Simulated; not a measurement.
# How fast states decay through BaTeCO2

Wanted: the relaxed cell of BaTeCO2, its band edges and its decay constants. It is built by putting Te for part of the O in the BaCO3 structure of space group R3m, with the volume rescaled by atomic radii. The parent structure comes from the Materials Project.

Method: PBE DFT, plane waves, PAW files, in the first sound run; inputs show where later runs differ.

The structure was built from a prototype and need not be the compound's stable phase.

## Step 1: Starting point

It takes space group Cm (No. 8, monoclinic). Conventional cell: a = 7.266 Å, b = 5.783 Å, c = 4.643 Å, α = 90.00°, β = 106.67°, γ = 90.00°. Nearest to Ba lie 6 O at 2.96 to 3.07 Å and 3 Te at 2.96 to 3.07 Å. C has 2 O at 1.39 Å and 1 Te at 1.39 Å nearest. Nearest to O lie 1 C at 1.39 Å and 1 Te at 2.40 Å and 3 Ba at 2.96 to 3.07 Å. Nearest to Te lie 1 C at 1.39 Å. It derives from BaCO3. Te for part of the O in the BaCO3 structure of space group R3m. Farther neighbours and most contacts between anions are not listed.

Coordinates:

```cif
data_structure
_symmetry_space_group_name_H-M 'Cm'
_symmetry_Int_Tables_number 8
_cell_length_a 7.2663
_cell_length_b 5.7827
_cell_length_c 4.6432
_cell_angle_alpha 90.000
_cell_angle_beta 106.673
_cell_angle_gamma 90.000
_cell_volume 186.90
loop_
_atom_site_label
_atom_site_type_symbol
_atom_site_symmetry_multiplicity
_atom_site_Wyckoff_symbol
_atom_site_fract_x
_atom_site_fract_y
_atom_site_fract_z
_atom_site_occupancy
Ba1 Ba 2 a 0.52738 0.50000 0.97262 1
C1 C 2 a 0.96735 0.50000 0.53265 1
O1 O 4 b 0.89512 0.70790 0.39698 1
Te1 Te 2 a 0.10302 0.50000 0.81278 1
```

## Step 2: Cell and atoms at rest

The substituted atoms don't fit the parent's cell, so cell and atoms relax together. A small smearing keeps the run stable in case the gap closes on the way.

Contents of input.yaml:

```yaml
crystal:
  lattice:
    - [2.891335461, 1.6693133067, 3.226931742]
    - [-2.891335461, 1.6693133067, 3.226931742]
    - [0.0, -3.3386266135, 3.226931742]
  atoms:
    - { symbol: Ba, position: [0.02737796, 0.02737796, 0.02737796] }
    - { symbol: C, position: [0.46735411, 0.46735411, 0.46735411] }
    - { symbol: O, position: [0.18721907, 0.60302492, 0.60302492] }
    - { symbol: Te, position: [0.60302492, 0.18721907, 0.60302492] }
    - { symbol: O, position: [0.60302492, 0.60302492, 0.18721907] }
kpoints:
  mp_grid: { grid: [6, 6, 6] }
scf:
  occupations: { method: gaussian, width: 0.03 }
hamiltonian:
  xc: pbe
output:
  forces: true
  stress: true
relax:
  f_tol: 0.02
  max_steps: 60
  cell: {}
```

Started as:

```sh
> dft run input.yaml --threads 2 --pin off --max-ram 4096MiB --backend cpu --events-out ev --progress --plain --runs-dir out
```

Numbers of over 12 decimals in the logs are rounded to 6 here.

The program printed:

```text
Engine: dft, x86_64-unknown-linux-gnu
Pseudopotentials: kind: paw
Pseudopotential: Ba, paw, valence charge 10, recommended cutoff 420 eV (normal), Ba.paw
Pseudopotential: C, paw, valence charge 4, recommended cutoff 420 eV (normal), C.paw
Pseudopotential: O, paw, valence charge 6, recommended cutoff 420 eV (normal), O.paw
Pseudopotential: Te, paw, valence charge 16, recommended cutoff 420 eV (normal), Te.paw
Functional definition: PBE
  parameter kappa = 0.804
  parameter beta = 0.066725
  exchange = pbe_x(kappa = kappa, mu = beta*pi^2/3)
  correlation = pbe_c(beta = beta)
Crystal: 5 atoms, lattice volume = 93.450 Å³
Basis set: ecut = 420 eV, 1847 PW (Γ), exchange–correlation on 64×64×64 points (8 copies of the dense FFT grid, shifted against one another)
Bands: 26, of which v1, the nominal top of the filled ones, is band 21 counted from 1 (20 counted from 0)
Symmetry: 2 space group operations
Space group: Cm (ITA 8), of the structure as read, at distance tolerance 4.5e-5 Å
k-points: 68 of 216 (time reversal used)
Non-local potential: Ba, projectors of the file, l = 0: 3, l = 1: 2, l = 2: 2, l = 3: 2
Non-local potential: C, projectors of the file, l = 0: 2, l = 1: 2, l = 2: 1
Non-local potential: O, projectors of the file, l = 0: 2, l = 1: 2, l = 2: 1
Non-local potential: Te, projectors of the file, l = 0: 2, l = 1: 2, l = 2: 2, l = 3: 2
PAW form: soft (Blöchl's): semilocal exchange-correlation on the pseudo side does not see the compensation charge
PAW one-centre angular grid: Ba, 194 points (default); XC on 64 Gauss nodes
PAW one-centre angular grid: C, 110 points (default); XC on 64 Gauss nodes
PAW one-centre angular grid: O, 110 points (default); XC on 64 Gauss nodes
PAW one-centre angular grid: Te, 590 points (default); XC on 64 Gauss nodes
Initial density: superposition of atomic densities (neutral atoms: chi_scale 0, normalization atom), corrected by the library's trained network
Initial wavefunctions: pseudopotential atomic-orbital guess
Functional: x = pbe(κ = 0.804, μ = 0.219515), c = pbe(β = 0.066725)
SCF iter   1: F=—  HF=-14302.707931 eV  |F-HF|=—  |Δ(HF+E_count)|=         —  Δρ=7.49e-3  dr2=4.33e-2  ethr=1.77e-3  ⟨swp⟩=10.2  Hψ=10959  notcnv=0
preconditioner: auto → Resta (q_TF=auto, 2.388 Å⁻¹)  ε∞=3.8  [insulator: Δε(μ)=1.489 eV  Ē_g=12.651 eV  σ=0.030 eV  W_gap=1.00  n_scr=20 (ndim 8)  ℏωp=21.0 eV  f_vac=0.055  D(μ)=0.00/eV (n_scr^D=0)  ε∞_Penn≈3.8]
SCF iter   2: F=—  HF=-14302.712645 eV  |F-HF|=—  |Δ(HF+E_count)|=   4.71e-3  Δρ=3.83e-3  dr2=1.06e-2  ethr=1.03e-4  ⟨swp⟩=3.0  Hψ=3783  notcnv=0  defer=68
SCF iter   3: F=—  HF=-14302.715197 eV  |F-HF|=—  |Δ(HF+E_count)|=   2.55e-3  Δρ=2.03e-3  dr2=3.96e-3  ethr=2.53e-5  ⟨swp⟩=2.0  Hψ=2992  notcnv=0  defer=68
SCF iter   4: F=—  HF=-14302.714609 eV  |F-HF|=—  |Δ(HF+E_count)|=   5.87e-4  Δρ=4.72e-4  dr2=2.63e-4  ethr=9.42e-6  ⟨swp⟩=2.0  Hψ=2509  notcnv=0  defer=68
SCF iter   5: F=—  HF=-14302.714666 eV  |F-HF|=—  |Δ(HF+E_count)|=   5.70e-5  Δρ=2.07e-4  dr2=4.67e-5  ethr=6.25e-7  ⟨swp⟩=2.0  Hψ=2720  notcnv=0  defer=68
SCF iter   6: F=—  HF=-14302.714700 eV  |F-HF|=—  |Δ(HF+E_count)|=   3.37e-5  Δρ=7.24e-5  dr2=4.85e-6  ethr=1.11e-7  ⟨swp⟩=2.3  Hψ=2756  notcnv=0  defer=68
SCF iter   7: F=—  HF=-14302.714701 eV  |F-HF|=—  |Δ(HF+E_count)|=   1.32e-6  Δρ=1.51e-5  dr2=2.73e-7  ethr=1.16e-8  ⟨swp⟩=2.0  Hψ=2942  notcnv=0  defer=68
SCF iter   8: F=-14302.714702 eV  HF=-14302.714702 eV  |F-HF|=6.64e-9  |Δ(HF+E_count)|=   3.45e-7  Δρ=4.39e-6  dr2=1.59e-8  ethr=2.38e-10  ⟨swp⟩=5.0  Hψ=7350  notcnv=0
SCF 1 converged in 8 iterations: F = -14302.714702 eV  dr2 = 1.59e-8
  greatest PAW one-centre occupation: 1.004 electrons in one spin orbital (limit 2), on the Te atom at site 3 (counted from 0), in its partial waves of l = 2
relax step   1: F+E_penalty+E_count = -14302.71470177 eV  Δ(F+E_penalty+E_count) = +0.000e0 eV  max|allowed force component| = 5.375e1 eV/Å  Δτ_max = 0.0000 Å  P = +56.941 GPa  Ω = 93.450 Å³  (8 SCF iters, dr2 threshold 1.00e-7 eV, accepted)
Crystal: 5 atoms, lattice volume = 102.137 Å³
Basis set: ecut = 420 eV, 1983 PW (Γ), exchange–correlation on 64×64×64 points (8 copies of the dense FFT grid, shifted against one another)
Initial density: handed on by an earlier stage of this run
Initial wavefunctions: those handed on with the density
SCF iter   1: F=—  HF=-14315.421131 eV  |F-HF|=—  |Δ(HF+E_count)|=         —  Δρ=4.15e-2  dr2=1.66e0  ethr=3.10e-3  ⟨swp⟩=8.6  Hψ=10667  notcnv=0
preconditioner: auto → Resta (q_TF=auto, 2.353 Å⁻¹)  ε∞=3.7  [insulator: Δε(μ)=2.489 eV  Ē_g=12.356 eV  σ=0.030 eV  W_gap=1.00  n_scr=20 (ndim 8)  ℏωp=20.1 eV  f_vac=0.089  D(μ)=0.00/eV (n_scr^D=0)  ε∞_Penn≈3.7]
SCF iter   2: F=—  HF=-14315.032636 eV  |F-HF|=—  |Δ(HF+E_count)|=   3.88e-1  Δρ=1.72e-2  dr2=1.97e-1  ethr=3.10e-3  ⟨swp⟩=3.0  Hψ=3759  notcnv=0  defer=68
SCF iter   3: F=—  HF=-14314.998572 eV  |F-HF|=—  |Δ(HF+E_count)|=   3.41e-2  Δρ=7.08e-3  dr2=4.50e-2  ethr=4.69e-4  ⟨swp⟩=2.1  Hψ=3305  notcnv=0  defer=68
SCF iter   4: F=—  HF=-14314.992881 eV  |F-HF|=—  |Δ(HF+E_count)|=   5.69e-3  Δρ=2.57e-3  dr2=6.47e-3  ethr=1.07e-4  ⟨swp⟩=3.0  Hψ=3237  notcnv=0  defer=68
SCF iter   5: F=—  HF=-14314.992832 eV  |F-HF|=—  |Δ(HF+E_count)|=   4.94e-5  Δρ=7.59e-4  dr2=7.45e-4  ethr=1.54e-5  ⟨swp⟩=2.0  Hψ=2870  notcnv=0  defer=68
SCF iter   6: F=—  HF=-14314.993283 eV  |F-HF|=—  |Δ(HF+E_count)|=   4.51e-4  Δρ=1.82e-4  dr2=3.62e-5  ethr=1.77e-6  ⟨swp⟩=2.0  Hψ=3071  notcnv=0  defer=68
SCF iter   7: F=—  HF=-14314.993262 eV  |F-HF|=—  |Δ(HF+E_count)|=   2.10e-5  Δρ=5.26e-5  dr2=3.16e-6  ethr=8.62e-8  ⟨swp⟩=2.0  Hψ=3193  notcnv=0  defer=68
SCF iter   8: F=-14314.993268 eV  HF=-14314.993268 eV  |F-HF|=3.10e-7  |Δ(HF+E_count)|=   5.80e-6  Δρ=1.22e-5  dr2=1.61e-7  ethr=1.19e-9  ⟨swp⟩=5.9  Hψ=8149  notcnv=0
SCF 2 converged in 8 iterations: F = -14314.993268 eV  dr2 = 1.61e-7
  greatest PAW one-centre occupation: 0.998 electrons in one spin orbital (limit 2), on the Te atom at site 3 (counted from 0), in its partial waves of l = 2
relax step   2: F+E_penalty+E_count = -14314.99326805 eV  Δ(F+E_penalty+E_count) = -1.228e1 eV  max|allowed force component| = 1.090e1 eV/Å  Δτ_max = 0.1959 Å  P = +11.855 GPa  Ω = 102.137 Å³  energy of the carried Pulay correction = -1.773e-2 eV  (8 SCF iters, dr2 threshold 5.00e-7 eV, accepted)
Crystal: 5 atoms, lattice volume = 111.050 Å³
Basis set: ecut = 420 eV, 2165 PW (Γ), exchange–correlation on 64×64×64 points (8 copies of the dense FFT grid, shifted against one another)
iter 1 solved again at ethr=6.97e-4 eV; its pass at ethr=3.10e-3 eV (dr2=2.93e-1 eV) is discarded
[...]
relax step  33: F+E_penalty+E_count = -14317.81933282 eV  Δ(F+E_penalty+E_count) = +3.521e-4 eV  max|allowed force component| = 4.080e-2 eV/Å  Δτ_max = 0.0079 Å  P = +0.021 GPa  Ω = 128.888 Å³  energy of the carried Pulay correction = -2.488e-3 eV  (5 SCF iters, dr2 threshold 1.96e-7 eV, accepted)
relax step  34: F+E_penalty+E_count = -14317.81799107 eV  Δ(F+E_penalty+E_count) = +1.342e-3 eV  max|allowed force component| = 1.178e-1 eV/Å  Δτ_max = 0.0145 Å  P = -0.041 GPa  Ω = 128.912 Å³  energy of the carried Pulay correction = -2.680e-3 eV  (6 SCF iters, dr2 threshold 1.04e-7 eV, rejected (line search))
relax step  35: F+E_penalty+E_count = -14317.81953251 eV  Δ(F+E_penalty+E_count) = -1.997e-4 eV  max|allowed force component| = 2.926e-2 eV/Å  Δτ_max = 0.0091 Å  P = +0.014 GPa  Ω = 128.739 Å³  energy of the carried Pulay correction = -2.292e-3 eV  (9 SCF iters, accepted)
relax step  36: F+E_penalty+E_count = -14317.81946412 eV  Δ(F+E_penalty+E_count) = +6.839e-5 eV  max|allowed force component| = 8.982e-3 eV/Å  Δτ_max = 0.0081 Å  P = +0.006 GPa  Ω = 128.876 Å³  energy of the carried Pulay correction = -2.497e-3 eV  (6 SCF iters, dr2 threshold 5.35e-8 eV, accepted)
relax step  37: F+E_penalty+E_count = -14317.82413801 eV  Δ(F+E_penalty+E_count) = -4.674e-3 eV  max|allowed force component| = 8.145e-3 eV/Å  Δτ_max = 0.0000 Å  P = +0.034 GPa  Ω = 128.876 Å³  stress off target by 1.43e-1 GPa  SCF on the basis re-selected at this cell (its energy is not comparable with the rows above)  (7 SCF iters)
relax step  38: F+E_penalty+E_count = -14317.82441841 eV  Δ(F+E_penalty+E_count) = -2.804e-4 eV  max|allowed force component| = 3.093e-2 eV/Å  Δτ_max = 0.0146 Å  P = +0.050 GPa  Ω = 129.116 Å³  energy of the carried Pulay correction = -4.242e-4 eV  (7 SCF iters, dr2 threshold 5.09e-8 eV, accepted)
relax step  39: F+E_penalty+E_count = -14317.82463878 eV  Δ(F+E_penalty+E_count) = -2.204e-4 eV  max|allowed force component| = 2.327e-2 eV/Å  Δτ_max = 0.0075 Å  P = +0.054 GPa  Ω = 129.152 Å³  energy of the carried Pulay correction = -4.248e-4 eV  (6 SCF iters, dr2 threshold 5.98e-8 eV, accepted)
relax step  40: F+E_penalty+E_count = -14317.82442978 eV  Δ(F+E_penalty+E_count) = +2.090e-4 eV  max|allowed force component| = 3.131e-2 eV/Å  Δτ_max = 0.0076 Å  P = -0.001 GPa  Ω = 129.417 Å³  energy of the carried Pulay correction = -7.690e-4 eV  (6 SCF iters, dr2 threshold 4.62e-8 eV, accepted)
relax step  41: F+E_penalty+E_count = -14317.82444963 eV  Δ(F+E_penalty+E_count) = -1.985e-5 eV  max|allowed force component| = 1.984e-2 eV/Å  Δτ_max = 0.0114 Å  P = -0.001 GPa  Ω = 129.482 Å³  energy of the carried Pulay correction = -8.808e-4 eV  (7 SCF iters, dr2 threshold 6.13e-8 eV, accepted)
relax step  42: F+E_penalty+E_count = -14317.82461643 eV  Δ(F+E_penalty+E_count) = -1.668e-4 eV  max|allowed force component| = 3.097e-2 eV/Å  Δτ_max = 0.0122 Å  P = +0.023 GPa  Ω = 129.321 Å³  energy of the carried Pulay correction = -6.420e-4 eV  (9 SCF iters, rejected (line search))
relax step  43: F+E_penalty+E_count = -14317.82459263 eV  Δ(F+E_penalty+E_count) = -1.430e-4 eV  max|allowed force component| = 8.862e-3 eV/Å  Δτ_max = 0.0065 Å  P = -0.000 GPa  Ω = 129.423 Å³  energy of the carried Pulay correction = -7.760e-4 eV  (9 SCF iters, accepted)
iter 1 solved again at ethr=1.22e-6 eV; its pass at ethr=3.10e-3 eV (dr2=5.14e-4 eV) is discarded
SCF iter   1: F=—  HF=-14317.825274 eV  |F-HF|=—  |Δ(HF+E_count)|=         —  Δρ=1.34e-4  dr2=1.57e-6  ethr=1.22e-6  ⟨swp⟩=3.0  Hψ=14600  notcnv=0
eigensolver tolerance schedule: the retry pair's looser diagonalisation over-reported the residual by 327.05 of it (diagonalisation noise at 0.15 of the residual, at the tolerance the schedule requests for it); recorded, not acted on — ethr = c·dr2/N_el stays at c = 1.0e-1
preconditioner: auto → Resta (q_TF=auto, 2.262 Å⁻¹)  ε∞=3.5  [insulator: Δε(μ)=2.349 eV  Ē_g=10.474 eV  σ=0.030 eV  W_gap=1.00  n_scr=24 (ndim 8)  ℏωp=16.6 eV  f_vac=0.143  D(μ)=0.00/eV (n_scr^D=0)  ε∞_Penn≈3.5]
SCF iter   2: F=—  HF=-14317.825786 eV  |F-HF|=—  |Δ(HF+E_count)|=   5.12e-4  Δρ=6.75e-5  dr2=4.03e-7  ethr=3.73e-9  ⟨swp⟩=2.4  Hψ=3230  notcnv=0
SCF iter   3: F=—  HF=-14317.825960 eV  |F-HF|=—  |Δ(HF+E_count)|=   1.74e-4  Δρ=1.35e-5  dr2=9.36e-8  ethr=9.60e-10  ⟨swp⟩=2.0  Hψ=2788  notcnv=0
SCF iter   4: F=—  HF=-14317.825963 eV  |F-HF|=—  |Δ(HF+E_count)|=   3.01e-6  Δρ=1.55e-6  dr2=1.37e-9  ethr=2.23e-10  ⟨swp⟩=2.0  Hψ=2772  notcnv=0
SCF iter   5: F=—  HF=-14317.825963 eV  |F-HF|=—  |Δ(HF+E_count)|=   5.89e-9  Δρ=6.42e-7  dr2=2.93e-10  ethr=3.26e-12  ⟨swp⟩=2.0  Hψ=3196  notcnv=0
SCF iter   6: F=—  HF=-14317.825963 eV  |F-HF|=—  |Δ(HF+E_count)|=  9.37e-10  Δρ=1.77e-7  dr2=5.70e-11  ethr=1.00e-12  ⟨swp⟩=2.0  Hψ=2324  notcnv=0
SCF iter   7: F=-14317.825963 eV  HF=-14317.825963 eV  |F-HF|=7.28e-12  |Δ(HF+E_count)|=  1.24e-10  Δρ=6.39e-8  dr2=1.00e-11  ethr=1.00e-12  ⟨swp⟩=5.0  Hψ=6665  notcnv=0
SCF 44 converged in 7 iterations: F = -14317.825963 eV  dr2 = 1.00e-11
relax step  44: F+E_penalty+E_count = -14317.82596327 eV  Δ(F+E_penalty+E_count) = -1.371e-3 eV  max|allowed force component| = 8.406e-3 eV/Å  Δτ_max = 0.0000 Å  P = +0.006 GPa  Ω = 129.423 Å³  stress off target by 4.54e-2 GPa  SCF on the basis re-selected at this cell (its energy is not comparable with the rows above)  (7 SCF iters)
basis re-selected at this cell: Δ(F+E_penalty+E_count) = -1.371e-3 eV, ΔP = +0.007 GPa vs the last step (what re-selecting the basis moved, of the pressure what is left beyond the Pulay correction that the steps carried, after the strain that the cell walked since its last selection, with what the two solves' SCF thresholds leave and, on support functions, any second-order correction that the steps lacked; it is no m [...]
SCF converged after 7 iterations
Free energy (F): -14317.825963 eV
Harris-Foulkes:  -14317.825963 eV  (|F-HF|=7.28e-12)
Internal energy: -14317.825963 eV  (E = F + TS)
E sigma→0 (E₀):  -14317.825963 eV
Fermi energy:    5.724350 eV
--- Per-component energies (eV) ---
  E_band       = -460.388586
  E_kinetic    = 787.249849
  E_local      = -3259.987884  (includes V_loc(G=0)·N_el)
  E_nonlocal   = -129.588526
  E_hartree    = 1561.104671
  E_xc         = -486.382188
  E_vxc        = -485.211784  (∫ρ·V_xc dr)
  E_paw        = -10304.248402  (= ΣΔE_a)
  E_vpaw       = -495.064389  (= ΣTr[D̂ρ^β])
  E_aug_tail   = 0.004722  (compensation charges beyond the density's cutoff)
  E_ewald      = -2485.978205
  E_smearing   = -0.000000  (= −TS)
  E_closure    = -0.000000  (closes the sum)
  Σ components = -14317.825963   (vs F -14317.825963, Δ=0.00e0)
--- Forces (eV/Å), atoms counted from 1 ---
  atom   1  Ba    -0.00594888     0.00343459     0.00268121
  atom   2  C      0.00840690    -0.00485372    -0.00708429
  atom   3  O     -0.00187536     0.00021007     0.00097913
  atom   4  Te     0.00053899    -0.00031118     0.00244419
  atom   5  O     -0.00111960     0.00151908     0.00097913
  max |Σ_I F_I| component: 2.03e-6 eV/Å
--- Stress (GPa, compression-positive) ---
        0.014755       0.001516      -0.036849
        0.001516       0.016505       0.021275
       -0.036849       0.021275      -0.012008
  P = ⅓ Tr σ = 0.0064 GPa (0.064 kbar)
--- Relaxed structure (40 steps of the walk, 37 accepted, 4 SCFs on fresh bases) ---
  F+E_penalty+E_count = -14317.82596327 eV   max|allowed force component| = 8.406e-3 eV/Å   (the final SCF, on the basis selected at the relaxed cell)
  cell:  # Å, volume = 129.4233 Å³
    - [3.050096, 1.639039, 3.483234]
    - [-3.730679, 2.153909, 3.826692]
    - [0.105599, -3.460980, 3.483234]
  atoms:
    - { symbol: Ba, position: [0.057327, -0.139143, 0.057327] }
    - { symbol: C, position: [0.441216, 0.549117, 0.441216] }
    - { symbol: O, position: [0.200923, 0.645479, 0.580584] }
    - { symbol: Te, position: [0.607950, 0.187069, 0.607950] }
    - { symbol: O, position: [0.580584, 0.645479, 0.200923] }
```

The job ended after 2.5 min (2 threads of AMD EPYC 9R45, shared host; peak memory 0.56 GiB).

Step by step (22 of 44):

| step | energy less that of the first step (eV) | largest force component (eV/Å) | pressure (GPa) | volume (Å³) |
| --- | --- | --- | --- | --- |
| 1 | 0.0000 | 53.7474 | 56.94 | 93.45 |
| 3 | -13.7004 | 6.0366 | 4.11 | 111.05 |
| 5 | -14.6562 | 1.0531 | 0.52 | 116.71 |
| 7 | -14.7954 | 0.3309 | -0.01 | 117.99 |
| 9 | -14.7993 | 0.0732 | 0.18 | 118.11 |
| 11 | -14.8003 | 0.0198 | -0.07 | 118.67 |
| 13 | -14.8007 | 0.0145 | 0.01 | 118.49 |
| 15 | -15.0535 | 0.2877 | 1.26 | 122.28 |
| 17 | -15.0657 | 0.2330 | -0.08 | 127.70 |
| 19 | -15.0724 | 0.0903 | 0.10 | 126.74 |
| 21 | -15.0722 | 0.0803 | -0.02 | 127.11 |
| 24 | -15.0716 | 0.0343 | -0.04 | 127.56 |
| 26 | -15.0721 | 0.1154 | 0.04 | 127.12 |
| 28* | -15.1017 | 0.0072 | 0.11 | 127.42 |
| 30 | -15.1041 | 0.2016 | -0.12 | 128.47 |
| 32 | -15.1050 | 0.0560 | 0.06 | 128.62 |
| 34 | -15.1033 | 0.1178 | -0.04 | 128.91 |
| 36 | -15.1048 | 0.0090 | 0.01 | 128.88 |
| 38 | -15.1097 | 0.0309 | 0.05 | 129.12 |
| 40 | -15.1097 | 0.0313 | 0.00 | 129.42 |
| 42 | -15.1099 | 0.0310 | 0.02 | 129.32 |
| 44* | -15.1113 | 0.0084 | 0.01 | 129.42 |

Relaxation steps marked * repeat the geometry before them on a plane-wave basis chosen anew for their cell, so energy and pressure can jump there. Other such steps can lie between the rows shown. Relaxation steps 26, 34, 42 were tried and not accepted.

The run keeps the 2 symmetry operations that it works with, so distortions that break them were not tested.

```csv
cell as run,before,after,change
a (Å),4.643,4.911,+5.8 %
b (Å),4.643,5.762,+24.1 %
c (Å),4.643,4.911,+5.8 %
α (°),77.03,78.83,+2.3 %
β (°),77.03,73.67,-4.4 %
γ (°),77.03,78.83,+2.3 %
volume (Å³/atom),18.69,25.88,+38.5 %
```

The atoms that moved most (Å, as changes of fractional coordinates times the final cell):

| atom | dx | dy | dz | length |
| --- | --- | --- | --- | --- |
| Ba1 | 0.716 | -0.413 | -0.429 | 0.931 |
| C2 | -0.388 | 0.224 | 0.131 | 0.466 |
| O5 | -0.225 | 0.007 | 0.132 | 0.261 |
| O3 | -0.119 | 0.192 | 0.132 | 0.261 |
| Te4 | 0.016 | -0.009 | 0.034 | 0.039 |

Final coordinates:

```cif
data_structure
_symmetry_space_group_name_H-M 'P 1'
_symmetry_Int_Tables_number 1
_cell_length_a 4.9115
_cell_length_b 5.7620
_cell_length_c 4.9115
_cell_angle_alpha 78.833
_cell_angle_beta 73.670
_cell_angle_gamma 78.833
_cell_volume 129.42
loop_
_atom_site_label
_atom_site_type_symbol
_atom_site_fract_x
_atom_site_fract_y
_atom_site_fract_z
_atom_site_occupancy
Ba1 Ba 0.05733 0.86086 0.05733 1
C2 C 0.44122 0.54912 0.44122 1
O3 O 0.20092 0.64548 0.58058 1
Te4 Te 0.60795 0.18707 0.60795 1
O5 O 0.58058 0.64548 0.20092 1
```

Numbers from this step:

| Item | Value |
| --- | --- |
| free energy | -14317.8260 eV |
| Fermi energy | 5.724 eV |
| pressure | 0.006417 GPa |

The largest force component on a free atom ends at 0.0084 eV/Å.

(Continued in part 2 of 4.)

[Logs are printed without paths, hosts, clocks, repeated set-up lines and the standing remarks that a program may print on its own settings, such as how far it seeks lower states.]

[Hosts, paths, dates, database ids (printed as entryN), source tags and the programs' standing remarks are cut or masked in the printed files.]
